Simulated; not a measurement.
# Phonons of HfO2 (P4_2/nmc) against volume, part 2 of 3

Wanted: Grüneisen parameters and pressure coefficients of the modes of HfO2 (P4_2/nmc).

DFT LDA, scalar-relativistic, plane waves, PAW; PAW set soft_1.

So far. Step 3 (Tight relaxation): The largest force component left is 0.056 meV/Å and the pressure is -0.006 GPa, within the tolerances set. The cell now holds 10.64 Å³/atom.

## (4) Zone-centre response at rest

The modes at rest are the reference of the series, and the response to a field gives the dielectric tensor and the Born charges.

File input.yaml:

```yaml
crystal:
  lattice:
    - [3.5374523937, 0.0, 0.0]
    - [0.0, 3.5374523937, 0.0]
    - [0.0, 0.0, 5.1034253286]
  atoms:
    - { symbol: O, position: [0.0, 0.5, 0.7035955187] }
    - { symbol: O, position: [0.5, 0.0, 0.7964044813] }
    - { symbol: O, position: [0.5, 0.0, 0.2964044813] }
    - { symbol: O, position: [0.0, 0.5, 0.2035955187] }
    - { symbol: Hf, position: [0.5, 0.5, 0.5] }
    - { symbol: Hf, position: [0.0, 0.0, 0.0] }
kpoints:
  mp_grid: { grid: [8, 8, 6] }
hamiltonian:
  xc: lda
  pseudopotentials: { kind: paw, paw: { folder: soft_1 }, xc_functional: pbe }
scf:
  occupations: { method: fixed }
output:
  eigenvalues: true
phonons:
  method: dfpt
  dielectric: true
  rigid_motions: translations
  raman: true
```

The run is started by

```console
$ dft run input.yaml --threads 8 --pin off --max-ram 16384MiB --backend cpu --events-out ev --progress --plain --runs-dir out
```

Numbers of over 12 decimals in the logs are rounded to 6 here.

The log of the run:

```text
[...]
Crystal: 6 atoms, lattice volume = 63.862 Å³
Basis set: ecut = 420 eV, 1253 PW (Γ), exchange–correlation on 48×48×72 points (8 copies of the dense FFT grid, shifted against one another)
Bands: 46, of which v1, the nominal top of the filled ones, is band 38 counted from 1 (37 counted from 0)
Symmetry: 16 space group operations
k-points: 196 of 384 (irreducible under 1 space group operation, time reversal used)
[...]
SCF iter   1: F=—  HF=-33188.897738 eV  |F-HF|=—  |Δ(HF+E_count)|=         —  Δρ=9.27e-2  dr2=4.30e0  ethr=3.10e-3  ⟨swp⟩=4.3  Hψ=25072  notcnv=0  defer=828
[...]
SCF iter  11: F=-33187.371529 eV  HF=-33187.371529 eV  |F-HF|=1.46e-11  |Δ(HF+E_count)|=  1.09e-10  Δρ=1.48e-7  dr2=8.97e-12  ethr=1.00e-12  ⟨swp⟩=15.3  Hψ=64664  notcnv=0
SCF 1 converged in 11 iterations: F = -33187.371529 eV  dr2 = 8.97e-12
[...]
DFPT response loops at Γ: preconditioner auto → Resta (q_TF=auto, 2.809 Å⁻¹)  ε∞=3.7 (no band partly filled); β = 1.00, the filter's whole step (`scf.mixing.beta` (0.50) is not read by the response loops at its default; to damp them type it under 1.00, their step now; it binds the ground state too); Broyden in place of MSR1
── the response to a field inside a basis, on 8×8×6 k-points: an SCF that follows is theirs, and a resumed run solves both again ──
Bands: 39, of which v1, the nominal top of the filled ones, is band 38 counted from 1 (37 counted from 0)
k-points: 30 of 384
[...]
Eigensolver: Dense (30 Hₖ)
SCF iter   1: F=—  HF=-33187.314784 eV  |F-HF|=—  |Δ(HF+E_count)|=         —  Δρ=4.49e-4  dr2=2.61e-5  ethr=1.00e-1
[...]
SCF iter   8: F=-33187.314772 eV  HF=-33187.314772 eV  |F-HF|=7.28e-12  |Δ(HF+E_count)|=  2.91e-11  Δρ=9.11e-8  dr2=5.93e-12  ethr=1.00e-12
SCF 1 converged in 8 iterations: F = -33187.314772 eV  dr2 = 5.93e-12
DFPT response loops at Γ: preconditioner auto → none (the input reference at scf.mixing.eps_inf says where Resta's filter doesn't serve); β = 0.50; Broyden in place of MSR1
[...]
SCF converged after 11 iterations
Free energy (F): -33187.371529 eV
[...]
Internal energy: -33187.371529 eV  (E = F + TS)
E sigma→0 (E₀):  -33187.371529 eV
Fermi energy:    14.133905 eV
[...]
--- Band table (eV; the first three rows and the last of 196) ---
  k-point 0: bands = [... 34 lower, 13.5834, 13.9896, 14.0000, 14.0000, 18.6189, 18.6695, 19.8081, 20.2484, ... 4 higher]
  k-point 1: bands = [... 34 lower, 13.0505, 13.5780, 14.0196, 14.0196, 18.7568, 18.7773, 19.8260, 20.1175, ... 4 higher]
  k-point 2: bands = [... 34 lower, 13.3797, 13.3797, 14.0571, 14.0571, 19.0059, 19.1847, 19.7840, 19.8403, ... 4 higher]
  k-point 195: bands = [... 34 lower, 12.7039, 12.7039, 14.1339, 14.1339, 20.0031, 20.0031, 20.1863, 20.1863, ... 4 higher]
--- Phonons (Γ-DFPT): 5 representative perturbations + reference, on 196 of 384 k-points (Σ response iterations 22) ---
  k mesh reduced under 1 symmetry operation, with k and −k counted as one. Each operation leaves every solved perturbation unchanged. A smaller set is not considered because the run solves the response to a homogeneous field
  ASR residual: 8.557e-5 → 0.000e0 eV/Å²; symmetrization residual: 1.069e-5 eV/Å²
  ASR residual per site (eV/Å²): 8.56e-5 8.56e-5 8.56e-5 8.56e-5 4.63e-5 4.63e-5
  Γ frequencies (cm⁻¹): 0.00 0.00 0.00 102.41 102.41 104.62 104.62 232.52 293.10 322.98 459.82 459.82 465.21 465.21 605.81 669.90 676.15 676.15
  ε∞ (high-frequency dielectric tensor):
        5.372500     0.000000     0.000000
        0.000000     5.372500     0.000000
        0.000000     0.000000     4.897892
  ε⁰ (static dielectric tensor: ions relaxed, cell fixed):
       76.148103    -0.000000    -0.000000
       -0.000000    76.148103     0.000000
       -0.000000     0.000000    18.071531
  ε⁰ − ε∞ (ionic part):
       70.775603    -0.000000    -0.000000
       -0.000000    70.775603     0.000000
       -0.000000     0.000000    13.173640
  softest optical mode at Γ: 102.41 cm⁻¹; the repairs (sum rule, projections) moved no ω² at Γ by more than (2.17 cm⁻¹)²
  Born effective charges Z* (e; rows j = field, columns β = displacement):
    site 0:
        -3.41050    0.00000    0.00000
         0.00000   -2.15662    0.00000
        -0.00000    0.00000   -2.45947
    site 1:
        -3.41050    0.00000    0.00000
         0.00000   -2.15662    0.00000
        -0.00000   -0.00000   -2.45947
    site 2:
        -2.15662    0.00000    0.00000
         0.00000   -3.41050    0.00000
         0.00000    0.00000   -2.45947
    site 3:
        -2.15662    0.00000    0.00000
         0.00000   -3.41050    0.00000
         0.00000    0.00000   -2.45947
    site 4:
         5.56712    0.00000    0.00000
         0.00000    5.56712    0.00000
         0.00000   -0.00000    4.91894
    site 5:
         5.56712    0.00000    0.00000
         0.00000    5.56712    0.00000
        -0.00000   -0.00000    4.91894
  Z* charge neutrality: 5.055e-6 e pre-enforcement
  k-mesh period / interband length: 30.6 Å / 1.45 Å = 21.15 at k = (0.0000, 0.0000, 0.0000), direct gap 4.619 eV — 14 or more, which is no proof of convergence
  Raman tensors (in the event stream and the table raman_tensors.tsv): an entry may err by 1.7e-1 Å², one of the second-order susceptibility by 5.3e-19 pm/V (basis, points and sum rule); their sum over the sites missed zero by 9.159e-16 Å² ahead of its enforcement
  optical modes at Γ without the LO–TO term, one row a degenerate level:
      ω (cm⁻¹)  modes    IR ((D/Å)²/amu)  static Raman (Å⁴/amu)  depolarisation
        102.41      2            41.1191                 0.0000               —
        104.62      2             0.0000                 0.7774           0.750
        232.52      1             0.0000                 5.5480           0.750
        293.10      1             0.0000                66.7606           0.284
        322.98      1            41.1460                 0.0000               —
        459.82      2             0.0000                19.2028           0.750
        465.21      2            68.8238                 0.0000               —
        605.81      1             0.0000                16.7328           0.750
        669.90      1             0.0000                 0.0000               —
        676.15      2             0.0000                56.0356           0.750
  optical modes at Γ + LO–TO along q̂ = [1.0000, 0.0000, 0.0000]:
      ω (cm⁻¹)  modes    IR ((D/Å)²/amu)  static Raman (Å⁴/amu)  depolarisation
        102.41      1            20.5596                 0.0000               —
        104.62      2             0.0000                 0.7774           0.750
        232.52      1             0.0000                 5.5480           0.750
        252.43      1             2.9639                 0.0000               —
        293.10      1             0.0000                66.7606           0.284
        322.98      1            41.1460                 0.0000               —
        459.82      2             0.0000                19.2028           0.750
        465.21      1            34.4119                 0.0000               —
        605.81      1             0.0000                16.7328           0.750
        669.90      1             0.0000                 0.0000               —
        676.15      2             0.0000                56.0356           0.750
        710.57      1            52.0076                 0.0000               —
  optical modes at Γ + LO–TO along q̂ = [0.0000, 1.0000, 0.0000]:
      ω (cm⁻¹)  modes    IR ((D/Å)²/amu)  static Raman (Å⁴/amu)  depolarisation
        102.41      1            20.5596                 0.0000               —
        104.62      2             0.0000                 0.7774           0.750
        232.52      1             0.0000                 5.5480           0.750
        252.43      1             2.9639                 0.0000               —
        293.10      1             0.0000                66.7606           0.284
        322.98      1            41.1460                 0.0000               —
        459.82      2             0.0000                19.2028           0.750
        465.21      1            34.4119                 0.0000               —
        605.81      1             0.0000                16.7328           0.750
        669.90      1             0.0000                 0.0000               —
        676.15      2             0.0000                56.0356           0.750
        710.57      1            52.0076                 0.0000               —
  optical modes at Γ + LO–TO along q̂ = [0.0000, 0.0000, 1.0000]:
      ω (cm⁻¹)  modes    IR ((D/Å)²/amu)  static Raman (Å⁴/amu)  depolarisation
        102.41      2            41.1191                 0.0000               —
        104.62      2             0.0000                 0.7774           0.750
        232.52      1             0.0000                 5.5480           0.750
        293.10      1             0.0000                66.7606           0.284
        459.82      2             0.0000                19.2028           0.750
        465.21      2            68.8238                 0.0000               —
        605.81      1             0.0000                16.7328           0.750
        620.39      1            41.1460                 0.0000               —
        669.90      1             0.0000                 0.0000               —
        676.15      2             0.0000                56.0356           0.750
```

It took 4.5 min on 8 threads of Arm Neoverse V2, shared host; peak memory 3.2 GiB; 33 min of CPU time.

This step gave:

```yaml
sum_rule_residual_before_enforcement: 8.56e-5 eV/Å²
miss_of_the_charge_sum_rule: 5.05e-6 e
point_group: 4/mmm
highest_optical_mode_at_the_zone_centre_no_lo_to_term: 676.1 cm⁻¹
lowest_optical_zone_centre_mode: 102.4 cm⁻¹
mean_high_frequency_dielectric_constant: 5.214
largest_born_charge_third_of_the_trace: 5.351 e
mean_static_dielectric_constant: 56.79
top_of_the_zone_centre_spectrum_with_the_field: 710.6 cm⁻¹
```

Without the LO-TO term. Patterns of degenerate modes are one choice out of their space. Modes at Γ, with each element's share of the kinetic energy:

| mode | frequency (cm⁻¹) | symmetry | O % | Hf % |
| --- | --- | --- | --- | --- |
| 1 | 0.0 | acoustic | 15 | 85 |
| 2 | 0.0 | acoustic | 15 | 85 |
| 3 | 0.0 | acoustic | 15 | 85 |
| 4 | 102.4 | Eu | 91 | 9 |
| 5 | 102.4 | Eu | 91 | 9 |
| 6 | 104.6 | Eg | 2 | 98 |
| 7 | 104.6 | Eg | 2 | 98 |
| 8 | 232.5 | B1g | 3 | 97 |
| 9 | 293.1 | A1g | 100 | 0 |
| 10 | 323.0 | A2u | 85 | 15 |
| 11 | 459.8 | Eg | 100 | 0 |
| 12 | 459.8 | Eg | 100 | 0 |
| 13 | 465.2 | Eu | 94 | 6 |
| 14 | 465.2 | Eu | 94 | 6 |
| 15 | 605.8 | B1g | 97 | 3 |
| 16 | 669.9 | B2u | 100 | 0 |
| 17 | 676.1 | Eg | 99 | 1 |
| 18 | 676.1 | Eg | 99 | 1 |

Displacements in mode 5 (102.4 cm⁻¹), the largest set to 1:
```
O1   0.00  1.00  0.00
O2   0.00  1.00  0.00
O3  -0.01  0.04  0.00
O4  -0.01  0.04  0.00
Hf5  0.00 -0.09  0.00
Hf6  0.00 -0.09  0.00
```

Displacements in mode 6 (104.6 cm⁻¹), the largest set to 1:
```
O1   0.01 -0.25  0.00
O2  -0.01  0.25  0.00
O3   0.01 -0.33  0.00
O4  -0.01  0.33  0.00
Hf5  0.02 -1.00  0.00
Hf6 -0.02  1.00  0.00
```

Optical modes at the zone centre, without and with the macroscopic field of the longitudinal modes; each column is sorted by frequency, so a row need not hold one and the same mode. Modes with and without the field, by row:

| rank among optical modes | no field (cm⁻¹) | q along (1, 0, 0) (cm⁻¹) | q along (0, 0, 1) (cm⁻¹) |
| --- | --- | --- | --- |
| 1 | 102.4 | 102.4 | 102.4 |
| 2 | 102.4 | 104.6 | 102.4 |
| 3 | 104.6 | 104.6 | 104.6 |
| 4 | 104.6 | 232.5 | 104.6 |
| 5 | 232.5 | 252.4 | 232.5 |
| 6 | 293.1 | 293.1 | 293.1 |
| 7 | 323 | 323 | 459.8 |
| 8 | 459.8 | 459.8 | 459.8 |
| 9 | 459.8 | 459.8 | 465.2 |
| 10 | 465.2 | 465.2 | 465.2 |
| 11 | 465.2 | 605.8 | 605.8 |
| 12 | 605.8 | 669.9 | 620.4 |
| 13 | 669.9 | 676.1 | 669.9 |
| 14 | 676.1 | 676.1 | 676.1 |
| 15 | 676.1 | 710.6 | 676.1 |

Born charge (rows field, columns displacement) (e), principal values of the symmetric part by kind of site:

| atom | atoms with these values | low | middle | high | mean |
| --- | --- | --- | --- | --- | --- |
| O1 | 4 | -3.41 | -2.46 | -2.16 | -2.68 |
| Hf5 | 2 | 4.92 | 5.57 | 5.57 | 5.35 |

In full for Hf5:

```
5.57 0.00 0.00
0.00 5.57 0.00
0.00 0.00 4.92
```

High-frequency dielectric tensor:

```
5.37 0.00 0.00
0.00 5.37 0.00
0.00 0.00 4.90
```

Static dielectric tensor (ions relaxed, fixed cell):

```
76.15  0.00  0.00
 0.00 76.15  0.00
 0.00  0.00 18.07
```

Transverse modes. Infrared lines, with heights relative to the strongest:

| position (cm⁻¹) | label | relative intensity |
| --- | --- | --- |
| 102 | Eu | 60 |
| 105 | Eg | 0.0 |
| 232 | B1g | 0.0 |
| 293 | A1g | 0.0 |
| 323 | A2u | 60 |
| 460 | Eg | 0.0 |
| 465 | Eu | 100 |
| 606 | B1g | 0.0 |
| 670 | B2u | 0.0 |
| 676 | Eg | 0.0 |

Activity x (w_L - w)^4 (n + 1)/w, 532 nm, 300 K; modes without the macroscopic field alone. Raman lines, with heights relative to the strongest:

| position (cm⁻¹) | label | relative intensity |
| --- | --- | --- |
| 102 | Eu | 0.0 |
| 105 | Eg | 6.5 |
| 232 | B1g | 12 |
| 293 | A1g | 100 |
| 323 | A2u | 0.0 |
| 460 | Eg | 15 |
| 465 | Eu | 0.0 |
| 606 | B1g | 9.0 |
| 670 | B2u | 0.0 |
| 676 | Eg | 26 |

Before it was imposed, the acoustic sum rule was missed by 8.6e-5 eV/Å² and the charge sum rule by 5.1e-6 e. Small misses are needed for a sound result but don't prove that mesh and cutoff are converged. The lowest optical mode is real, 102 cm⁻¹.

## (5) Relaxation of a member: 1.06 times the volume at rest

The cell is set to 1.06 times the volume at rest, and shape and atoms relax at that volume.

input.yaml, the sections that differ from step 4:

```yaml
crystal:
  lattice:
    - [3.5955744738, 0.0, 0.0]
    - [0.0, 3.5955744738, 0.0]
    - [0.0, 0.0, 5.2361521873]
  atoms:
    - { symbol: O, position: [0.0, 0.5, 0.6950411837] }
    - { symbol: O, position: [0.5, 0.0, 0.8049588163] }
    - { symbol: O, position: [0.5, 0.0, 0.3049588163] }
    - { symbol: O, position: [0.0, 0.5, 0.1950411837] }
    - { symbol: Hf, position: [0.5, 0.5, 0.5] }
    - { symbol: Hf, position: [0.0, 0.0, 0.0] }
output:
  forces: true
  stress: true
  eigenvalues: true
relax:
  adjacent_minimum: "off"
  f_tol: 0.001
  max_steps: 60
  cell: { stress_tol: 0.01, fix: [volume] }
# kpoints, hamiltonian, scf: as in step 4
# phonons: removed
```

The log of the run:

```text
[...]
Crystal: 6 atoms, lattice volume = 67.694 Å³
Basis set: ecut = 420 eV, 1297 PW (Γ)
Bands: 46, of which v1, the nominal top of the filled ones, is band 38 counted from 1 (37 counted from 0)
Symmetry: 16 space group operations
[...]
k-points: 60 of 384
[...]
cell:  # Å, volume = 67.6938 Å³
    - [3.588987, 0, 0.0]
    - [0, 3.588987, 0.0]
    - [0.0, 0.0, 5.255392]
  atoms:
    - { symbol: O, position: [0, 0.500000, 0.690806] }
    - { symbol: O, position: [0.500000, 0, 0.809194] }
    - { symbol: O, position: [0.500000, 0, 0.309194] }
    - { symbol: O, position: [0, 0.500000, 0.190806] }
    - { symbol: Hf, position: [0.500000, 0.500000, 0.500000] }
    - { symbol: Hf, position: [0, 0, 0] }
[key lines of the parts left out:]
SCF converged after 5 iterations
Free energy (F): -33187.234990 eV
Fermi energy:    12.930112 eV
P = ⅓ Tr σ = -10.6560 GPa (-106.560 kbar)
```

Run time: 13 s. Hardware: 8 threads; peak memory 0.54 GiB.

Step by step:

| step | energy less that of the first step (eV) | largest force component (eV/Å) | pressure (GPa) | volume (Å³) |
| --- | --- | --- | --- | --- |
| 1 | 0.0000 | 0.1038 | -11.97 | 67.69 |
| 2 | -0.0028 | 0.0795 | -11.54 | 67.69 |
| 3 | -0.0048 | 0.0347 | -10.41 | 67.69 |
| 4 | -0.0052 | 0.0012 | -10.65 | 67.69 |
| 5 | -0.0052 | 0.0005 | -10.65 | 67.69 |
| 6* | -0.0052 | 0.0005 | -10.66 | 67.69 |
| 7 | -0.0052 | 0.0001 | -10.66 | 67.69 |
| 8* | -0.0052 | 0.0001 | -10.66 | 67.69 |

Relaxation steps marked * repeat the geometry before them on a plane-wave basis chosen anew for their cell, so energy and pressure can jump there.

The run keeps the 16 symmetry operations that it works with, so distortions that break them were not tested.

| conventional cell, symmetrised | before | after | change |
| --- | --- | --- | --- |
| a (Å) | 3.596 | 3.589 | -0.2 % |
| b (Å) | 3.596 | 3.589 | -0.2 % |
| c (Å) | 5.236 | 5.255 | +0.4 % |
| volume (Å³/atom) | 11.28 | 11.28 | -0.0 % |

The atoms that moved most (Å, as changes of fractional coordinates times the final cell):

| atom | dx | dy | dz | length |
| --- | --- | --- | --- | --- |
| O2 | 0.000 | 0.000 | 0.022 | 0.022 |
| O1 | 0.000 | 0.000 | -0.022 | 0.022 |
| O4 | 0.000 | 0.000 | -0.022 | 0.022 |
| O3 | 0.000 | 0.000 | 0.022 | 0.022 |

The relaxed structure:

```xyz
6
Lattice="3.5890 0.0000 0.0000 0.0000 3.5890 0.0000 0.0000 0.0000 5.2554" Properties=species:S:1:pos:R:3 pbc="T T T"
O     0.0000    1.7945    3.6305
O     1.7945    0.0000    4.2526
O     1.7945    0.0000    1.6249
O     0.0000    1.7945    1.0028
Hf    1.7945    1.7945    2.6277
Hf    0.0000    0.0000    0.0000
```

Numbers from this step:

```yaml
pressure: -10.66 GPa
gap_on_the_k_mesh: 4.546 eV
volume_per_atom: 11.28 Å³
```

The largest force component left is 0.061 meV/Å, at a pressure of -10.66 GPa.

[end of part 2 of 3]

[Logs are printed without paths, hosts, clocks, repeated set-up lines and the standing remarks that a program may print on its own settings, such as how far it seeks lower states.]

[Hosts, paths, dates, database ids (printed as entryN), source tags and the programs' standing remarks are cut or masked in the printed files.]
